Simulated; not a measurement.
# Stack of 1T-BiTeI under honeycomb PbTe, shifted by two thirds of the diagonal in a perpendicular field

Aim: how the stack of 1T-BiTeI under honeycomb PbTe, shifted by two thirds of the diagonal screens a field along its normal, and what the field does to its bands. A positive field points along +c.

Main program and level: unnamed code; plane-wave DFT, PBE-D3(BJ), built-in PAW, in the first sound run; inputs show where later runs differ.

Report form: the programs' logs are mostly left out.

## 1. The starting structure

The cell holds 5 atoms: 1 I, 1 Bi, 2 Te and 1 Pb. Cell: a = 4.334 Å, b = 4.334 Å, c = 47.426 Å, α = 90.0°, β = 90.0°, γ = 120.0°. Regions: layer 1: 1T-BiTeI, 3 atoms (1 I, 1 Bi and 1 Te); layer 2: honeycomb PbTe, 2 atoms (1 Te and 1 Pb). Vacuum lies along c.

## 2. Relaxing the slab

The starting cell is a guess, so the in-plane lattice and the atoms are relaxed first, with the slab cut off from its images along the normal.

input.yaml

```yaml
crystal:
  lattice:
    - [4.333625, 0.0, 0.0]
    - [-2.1668125, 3.7530293405, 0.0]
    - [0.0, 0.0, 47.4256481399]
  atoms:
    - { symbol: I, position: [0.6666666667, 0.3333333333, 0.4132784847] }
    - { symbol: Bi, position: [0.0, 0.0, 0.4488091025] }
    - { symbol: Te, position: [0.3333333333, 0.6666666667, 0.4812933304] }
    - { symbol: Te, position: [0.3333333333, 0.6666666667, 0.5508759324] }
    - { symbol: Pb, position: [0.0, 0.0, 0.5867215153] }
  periodic: [true, true, false]
kpoints:
  mp_grid: { grid: [12, 12, 1] }
hamiltonian:
  xc: pbe
  dispersion: d3bj
scf:
  occupations: { method: fermi_dirac, width: 0.05 }
  convergence: { dr2_threshold: 1.0e-09 }
relax:
  f_tol: 0.004
  max_steps: 90
  cell: {}
output:
  write_potential: true
  write_density: true
  volumetric_format: npy
```

On the command line:

```bash
$ dft run input.yaml --threads 4 --pin off --max-ram 6144MiB --backend cpu --events-out ev --progress --plain --runs-dir out
```

It took 5 min on 4 threads of Arm Neoverse N1, shared host; peak memory 1.6 GiB.

Step by step:

```tsv
step	energy less that of the first step (eV)	largest force component (eV/Å)	volume (Å³)
1	0.0000	2.0306	771.34
2	-0.3988	0.8787	777.98
3	-0.5984	0.4244	773.91
4	-0.6821	0.2680	764.28
5	-0.7095	0.0243	753.89
6	-0.7099	0.0089	756.81
7	-0.7099	0.0030	757.74
8*	-0.7094	0.0030	757.74
```

Relaxation steps marked * repeat the geometry before them on a plane-wave basis chosen anew for their cell, so energy and pressure can jump there.

Forces are held to the 6 operations that the run works with; a distortion that breaks them can't arise in this run.

```tsv
cell as run	before	after	change
a (Å)	4.334	4.295	-0.9 %
b (Å)	4.334	4.295	-0.9 %
```

The atoms that moved most (Å, along periodic axes as changes of fractional coordinates times the final cell, across vacuum about the mean position):

```tsv
atom	dx	dy	dz	length
I1	0.000	0.000	-0.714	0.714
Pb5	0.000	0.000	0.547	0.547
Te4	0.000	0.000	0.544	0.544
Bi2	0.000	0.000	-0.297	0.297
Te3	0.000	0.000	-0.080	0.080
```

The lattice constant a goes from 4.334 to 4.295 Å.

## 3. Atoms held, field 0

A sawtooth potential applies the field, turning back in the middle of the vacuum. With the dipole correction the typed value is the field outside the slab. The induced dipole is small, so the SCF threshold is tight.

The cell differs from the one that the last finished run ended in (c 47.426 → 27.487 Å).

input.yaml

```yaml
crystal:
  lattice:
    - [4.2952363952, 0.0, 0.0]
    - [-2.1476181976, 3.7197838335, 0.0]
    - [0.0, 0.0, 27.486572033]
  atoms:
    - { symbol: I, position: [0.6666666667, 0.3333333333, 0.3274326092] }
    - { symbol: Bi, position: [0.0, 0.0, 0.4039311836] }
    - { symbol: Te, position: [0.3333333333, 0.6666666667, 0.4678770873] }
    - { symbol: Te, position: [0.3333333333, 0.6666666667, 0.6106256864] }
    - { symbol: Pb, position: [0.0, 0.0, 0.6725673908] }
kpoints:
  mp_grid: { grid: [12, 12, 1] }
  band_path:
    path: [[0, 0, 0], [0.5, 0, 0], [0.33333333, 0.33333333, 0], [0, 0, 0]]
    npoints: 16
hamiltonian:
  xc: pbe
  dispersion: d3bj
scf:
  occupations: { method: fermi_dirac, width: 0.02585 }
  convergence: { dr2_threshold: 1.0e-10 }
efield:
  axis: 3
  dipole_correction: true
  ramp_position: 0.97
  ramp_width: 0.06
  amplitude: 0
output:
  dos: { projected: true, e_range: [-6, 5] }
  bader: true
  write_potential: true
  write_density: true
  volumetric_format: npy
  elf: true
```

The job ended after 64 s (4 threads; peak memory 1.2 GiB; 4.2 min of CPU time).

Numbers from this step:

| Item | Value |
| --- | --- |
| gap on the k-mesh | 1.308 eV |
| dipole along the normal | 0.1491 e·Å |
| gap along the path | 1.303 eV |
| smallest direct gap along the path | 1.401 eV |
| step between the vacuum levels | -1.689 eV |
| ionisation energy, upper face | 3.948 eV |
| electron affinity, upper face | 2.645 eV |
| ionisation energy, lower face | 5.637 eV |
| gap, the smaller of path and mesh | 1.303 eV |

Running mean over a fixed 2.7 Å (it still follows the layers) of the planar mean; the ramp of the sawtooth is left out. Electron's electrostatic potential energy less the Fermi level against z:

```tsv
z (Å)	electron's electrostatic potential energy less the Fermi level (eV)
3.5	4.96
4.0	4.96
4.5	4.96
5.0	4.96
5.5	4.95
6.0	4.91
6.5	4.75
7.0	4.10
7.5	3.03
8.0	1.94
8.5	0.751
9.0	-0.302
9.5	-2.09
10.0	-4.11
10.5	-5.31
11.0	-5.70
11.5	-5.58
12.0	-4.87
12.5	-2.99
13.0	-0.613
13.5	0.995
14.0	2.12
14.5	2.47
15.0	2.49
15.5	2.27
16.0	1.37
16.5	-0.202
17.0	-2.07
17.5	-3.49
18.0	-4.17
18.5	-4.05
19.0	-2.99
19.5	-1.36
20.0	0.544
20.5	2.22
21.0	2.98
21.5	3.18
22.0	3.24
22.5	3.26
23.0	3.27
23.5	3.27
24.0	3.27
```

The density of states has structure finer than the step of the table below, so its rows give means over 0.2 eV, whole bins alone (the curve runs from -6 to 2.6 eV). Peaks (eV: height): -2.31: 11.7, -2.11: 11.6, -1.95: 9.89, -1.45: 10.4, 2.13: 12.0, 2.19: 10.9, 2.49: 10.9.

Density of states against energy, zero at the Fermi level of the run, which the smearing sets inside the gap; means over each step:

```tsv
energy (eV)	density of states (states/eV a cell)
-5.0	0
-4.8	1.28
-4.6	2.34
-4.4	1.97
-4.2	2.08
-4.0	2.14
-3.8	2.97
-3.6	5.15
-3.4	6.51
-3.2	4.97
-3.0	4.02
-2.8	4.51
-2.6	3.02
-2.4	6.26
-2.2	8.00
-2.0	7.07
-1.8	6.06
-1.6	6.05
-1.4	8.54
-1.2	3.08
-1.0	1.53
-0.8	1.62
-0.6	0.175
-0.4	0
-0.2	0
0.0	0
0.2	0
0.4	0
0.6	0.0130
0.8	1.14
1.0	3.98
1.2	5.50
1.4	3.01
1.6	5.70
1.8	4.09
2.0	5.31
2.2	8.61
2.4	5.10
```

Projected DOS per atom over height of the atomic layer and energy from the Fermi level. Layers: I Bi Te Te Pb from below.

Ten even steps from '0' (0.00 states/eV) to '9' (2.55 states/eV), each cell a mean:
```
16338
29513
29401
03146
00024
00000
00000
00000
00100
20221
81862
81663
91773
31252
53241
53363
43200
22200
23200
00000
00000
00000
```
Columns: height of the atomic layer (Å) from 9 to 18.5 (not evenly spaced); rows upwards: energy from the Fermi level (eV) from -5.96 to 2.59.

Electronic bands along the path, in eV, zero at the Fermi level of the run, which the smearing sets inside the gap:

```tsv
point	band 36	band 37	band 38	band 39	band 40	band 41	band 42	band 43
Γ	-1.26	-1.03	-1.03	-0.78	0.63	0.83	1.40	1.40
halfway	-1.67	-1.52	-1.43	-1.05	0.80	1.36	1.99	2.28
M	-2.29	-2.14	-1.66	-1.62	1.00	1.47	1.81	2.20
halfway	-2.24	-2.18	-2.01	-1.43	1.29	1.82	2.13	2.24
K	-2.25	-2.25	-1.97	-1.57	1.03	1.83	2.09	2.63
halfway	-2.13	-1.91	-1.39	-0.92	1.24	1.56	2.03	2.33
Γ	-1.26	-1.03	-1.03	-0.78	0.63	0.83	1.40	1.40
```

Electrostatic potential energy in the ca plane at fractional y = 0.000, with atoms of Bi and Pb within 0.2 Å of it. With pseudopotentials it is smooth inside the atoms' cores, unlike the true potential.

Ten even steps from '0' (-38 eV) to '9' (6 eV), each cell a mean:
```
99999999999999999999986000016899999999999972
99999999999999999999997410157999999999999986
99999999999999999999998766678999999999999998
99999999999999999999999988899889999999999899
99999999999999999988899999998888999999988889
99999999999999999988899999998888999999988889
99999999999999999998899999998888999999998889
99999999999999999999999887889999999999999998
99999999999999999999998632468999999999999987
99999999999999999999986200027899999999999984
99999999999999999999985000016899999999999971
```
Columns run along c (16.0 Å, from fractional 0.07 to 0.66 of the cell; values clipped at the 3rd and 97th percentile), rows up along a (4.3 Å). Atoms in or near the plane, at fractional coordinates: Bi at (0.40, 0.00).

ELF in the ca plane at fractional y = 0.000, with atoms of Bi and Pb within 0.2 Å of it. It is the smooth field of the valence electrons, not physical close to the nuclei.

Values, 6 rows by 16 columns, each cell a mean:
```
0.00 0.00 0.00 0.00 0.00 0.01 0.06 0.14 0.39 0.28 0.28 0.10 0.02 0.02 0.11 0.26
0.00 0.00 0.00 0.00 0.01 0.15 0.47 0.42 0.29 0.36 0.43 0.45 0.13 0.13 0.46 0.41
0.00 0.00 0.00 0.00 0.04 0.36 0.73 0.71 0.24 0.23 0.59 0.67 0.27 0.29 0.67 0.59
0.00 0.00 0.00 0.00 0.03 0.32 0.71 0.67 0.23 0.25 0.57 0.65 0.25 0.27 0.65 0.57
0.00 0.00 0.00 0.00 0.01 0.09 0.32 0.30 0.34 0.39 0.36 0.33 0.08 0.09 0.34 0.34
0.00 0.00 0.00 0.00 0.00 0.01 0.03 0.14 0.36 0.25 0.28 0.06 0.01 0.01 0.07 0.26
```
Columns run along c (16.0 Å, from fractional 0.07 to 0.66 of the cell), rows up along a (4.3 Å). Atoms in or near the plane, at fractional coordinates: Bi at (0.40, 0.00).

Valence density in the ca plane at fractional y = 0.000, with atoms of Bi and Pb within 0.2 Å of it. It is the smooth field of the valence electrons, not physical close to the nuclei.

Ten steps, logarithmic in the rise over the least value, from '0' (0.0 e/Å³) to '9' (7.5 e/Å³), each cell a mean:
```
00000000000000000000124799963210000000001135
00000000000000000001123577753211000000001124
00000000000000000111122344432221100000011223
00000000000000001122222222222222110000122222
00000000000000001233322111122332210001123322
00000000000000001233322111122332210001123332
00000000000000001223322111222222110000122322
00000000000000000122222233322221100000112222
00000000000000000011112456542211000000011223
00000000000000000000123689863210000000001135
00000000000000000000124799974210000000001136
```
Columns run along c (16.0 Å, from fractional 0.07 to 0.66 of the cell), rows up along a (4.3 Å). Atoms in or near the plane, at fractional coordinates: Bi at (0.40, 0.00).

The gap is 1.30 eV, with the valence edge 3.95 eV and the conduction edge 2.65 eV under the upper vacuum level. Spin-orbit coupling, left out in this run, matters for the bands of elements this heavy.

## 4. Single point, field 0.1 V/Å

input.yaml: that of step 3 with these lines changed.

```diff
@@ -27,6 +27,4 @@
   ramp_width: 0.06
-  amplitude: 0
+  amplitude: 0.1
 output:
-  dos: { projected: true, e_range: [-6, 5] }
-  bader: true
   write_potential: true
@@ -34,2 +32 @@
   volumetric_format: npy
-  elf: true
```

The job ended after 55 s (4 threads; peak memory 1.1 GiB; 3.6 min of CPU time).

The dipole is 0.246 e·Å, 0.0970 e·Å from its value without field, and the gap 1.366 eV.

## 5. Atoms held, field -0.1 V/Å

input.yaml: that of step 4 with these lines changed.

```diff
@@ -27,3 +27,3 @@
   ramp_width: 0.06
-  amplitude: 0.1
+  amplitude: -0.1
 output:
```

Wall time 50 s (4 threads); peak memory 1.1 GiB.

The dipole is 0.0518 e·Å, -0.0973 e·Å from its value without field, and the gap 1.212 eV.

## 6. Atoms held, field 0.2 V/Å

input.yaml: that of step 5 with these lines changed.

```diff
@@ -27,3 +27,3 @@
   ramp_width: 0.06
-  amplitude: -0.1
+  amplitude: 0.2
 output:
```

Wall time 50 s (4 threads); peak memory 1.1 GiB; 3.3 min of CPU time.

The dipole is 0.343 e·Å, 0.194 e·Å from its value without field, and the gap 1.361 eV.

## 7. Single point, field -0.2 V/Å

input.yaml: that of step 6 with these lines changed.

```diff
@@ -27,3 +27,3 @@
   ramp_width: 0.06
-  amplitude: 0.2
+  amplitude: -0.2
 output:
```

The job ended after 51 s (4 threads; peak memory 1.1 GiB).

The dipole is -0.0459 e·Å, -0.195 e·Å from its value without field, and the gap 1.106 eV.

## 8. Atoms held, field 0.35 V/Å

input.yaml: that of step 7 with these lines changed.

```diff
@@ -27,4 +27,6 @@
   ramp_width: 0.06
-  amplitude: -0.2
+  amplitude: 0.35
 output:
+  dos: { projected: true, e_range: [-6, 5] }
+  bader: true
   write_potential: true
@@ -32 +34,2 @@
   volumetric_format: npy
+  elf: true
```

Elapsed: 60 s, on 4 threads; peak memory 1.2 GiB; 3.9 min of CPU time.

The dipole is 0.488 e·Å, 0.339 e·Å from its value without field, and the gap 1.277 eV.

## 9. Response, atoms held

This step: plane-wave DFT, PBE-D3(BJ), built-in PAW; response to a field along the normal, atoms held.

The dipoles give the slope, and the difference of two potentials shows where the field is screened.

This step gave:

```yaml
equivalent_conductor_thickness_p_eps_0ae: 11.00 Å
distance_between_the_outer_atoms: 9.487 Å
```

Dipole of the cell against applied field:

```tsv
applied field (V/Å)	dipole of the cell (e·Å)
-0.200	-0.0459
-0.100	0.0518
0.000	0.149
0.100	0.246
0.200	0.343
0.350	0.488
```

Local field over the applied field, running mean. From the potentials at -0.1 and 0.1 V/Å; running mean over 2.5 Å. Local field over applied field against z:

z (Å), local field over applied field and a bar from the least value:
```
      4.5      0.999 ##############################
      5.0      0.996 ##############################
      5.5      0.986 ##############################
      6.0      0.962 #############################
      6.5      0.902 ###########################
      7.0      0.787 ########################
      7.5      0.627 ###################
      8.0      0.451 ##############
      8.5      0.284 #########
      9.0      0.153 #####
      9.5      0.083 ##
     10.0      0.056 ##
     10.5      0.041 #
     11.0      0.028 #
     11.5      0.021 #
     12.0      0.017 #
     12.5      0.037 #
     13.0      0.105 ###
     13.5      0.211 ######
     14.0      0.316 ##########
     14.5      0.386 ############
     15.0      0.396 ############
     15.5      0.341 ##########
     16.0      0.238 #######
     16.5      0.124 ####
     17.0      0.037 #
     17.5     -0.001 
     18.0      0.008 
     18.5      0.064 ##
     19.0      0.179 #####
     19.5      0.336 ##########
     20.0      0.509 ###############
     20.5      0.676 ####################
     21.0      0.816 #########################
     21.5      0.907 ###########################
     22.0      0.956 #############################
     22.5      0.980 #############################
     23.0      0.991 ##############################
```

Electrons, planar mean, per unit field. The induced electron density by z:

```tsv
z (Å)	induced electron density (e/Å³ per V/Å)
5	1.8e-5
6	1.8e-4
7	0.00128
8	0.00338
9	7.7e-4
10	-3.3e-4
11	4.7e-4
12	-2.1e-4
13	-7.8e-4
14	-0.00244
15	6.3e-4
16	0.00203
17	4.8e-4
18	-1.6e-4
19	-0.00104
20	-0.00288
21	-9.9e-4
22	-2.2e-4
23	-4.2e-5
```

The smaller of the gaps on the path and on the k-mesh, counted as 0 under 0.03 eV. Gap against applied field:

```tsv
applied field (V/Å)	gap (eV)
-0.200	1.11
-0.100	1.21
0.000	1.30
0.100	1.37
0.200	1.36
0.350	1.28
```

By hand: between -0.1 and 0.1 V/Å the dipole changes by 0.1943 e·Å, a slope of 0.9714 e·Å²/V. A perfect conductor of thickness t has p = ε₀AEt, so t = 180.95 × 0.9714 / 15.977 = 11.00 Å (e/ε₀ = 180.95 V·Å, A in Å²).

The induced dipole is that of a conductor 11.00 Å thick.

## 10. With spin-orbit coupling

This step: plane-wave DFT, PBE, fully relativistic PAW with spin-orbit coupling.

Heavy atoms split their bands by spin-orbit coupling, so this run uses fully relativistic files and two-component states.

input.yaml, the sections that differ from step 8:

```yaml
hamiltonian:
  xc: pbe
  pseudopotentials: { kind: paw_fr }
magnetization:
  noncollinear: true
  spin_orbit: true
scf:
  occupations: { method: fermi_dirac, width: 0.02585 }
  convergence: { dr2_threshold: 1.0e-09 }
efield:
  axis: 3
  dipole_correction: true
  ramp_position: 0.97
  ramp_width: 0.06
  amplitude: 0
output:
  write_potential: true
  write_density: true
  volumetric_format: npy
# crystal, kpoints: as in step 8
```

Run time: 6.8 min. Hardware: 4 threads; peak memory 3.9 GiB; 27 min of CPU time.

Numbers from this step:

```yaml
dipole_along_the_normal: 0.1486 e·Å
gap_along_the_path: 0.5210 eV
smallest_direct_gap_along_the_path: 0.5350 eV
step_between_the_vacuum_levels: -1.682 eV
ionisation_energy_upper_face: 3.859 eV
electron_affinity_upper_face: 3.338 eV
ionisation_energy_lower_face: 5.542 eV
gap_the_smaller_of_path_and_mesh: 0.5210 eV
```

Electronic bands along the path, in eV, zero at the Fermi level of the run, which the smearing sets inside the gap:

```tsv
point	band 75	band 76	band 77	band 78	band 79	band 80	band 81	band 82
Γ	-0.48	-0.48	-0.32	-0.32	0.25	0.25	0.67	0.67
halfway	-1.03	-1.00	-0.69	-0.69	0.79	0.98	1.27	1.29
M	-1.43	-1.43	-1.10	-1.10	1.11	1.11	1.36	1.36
halfway	-1.68	-1.63	-1.12	-1.09	1.27	1.42	1.64	1.82
K	-1.73	-1.69	-1.22	-1.22	1.03	1.46	1.56	1.82
halfway	-1.18	-1.01	-0.68	-0.64	1.11	1.29	1.43	1.73
Γ	-0.48	-0.48	-0.32	-0.32	0.25	0.25	0.67	0.67
```

The gap is 0.52 eV, with the valence edge 3.86 eV and the conduction edge 3.34 eV under the upper vacuum level.

(Part 1 of 2 ends here.)

[Logs are printed without paths, hosts, clocks, repeated set-up lines and the standing remarks that a program may print on its own settings, such as how far it seeks lower states.]

[Hosts, paths, dates, database ids (printed as entryN), source tags and the programs' standing remarks are cut or masked in the printed files.]

[Maps of the electrostatic potential energy from the program leave out the sawtooth potential of an applied field or a dipole correction, so their vacuum need not be flat; planar profiles and work functions include it.]

[The density of states shown here was stored with 400 of the rows of the run's finer table, so its peaks can read low, often by over a quarter, or be missed, and its means over a window can be off by a tenth or more.]
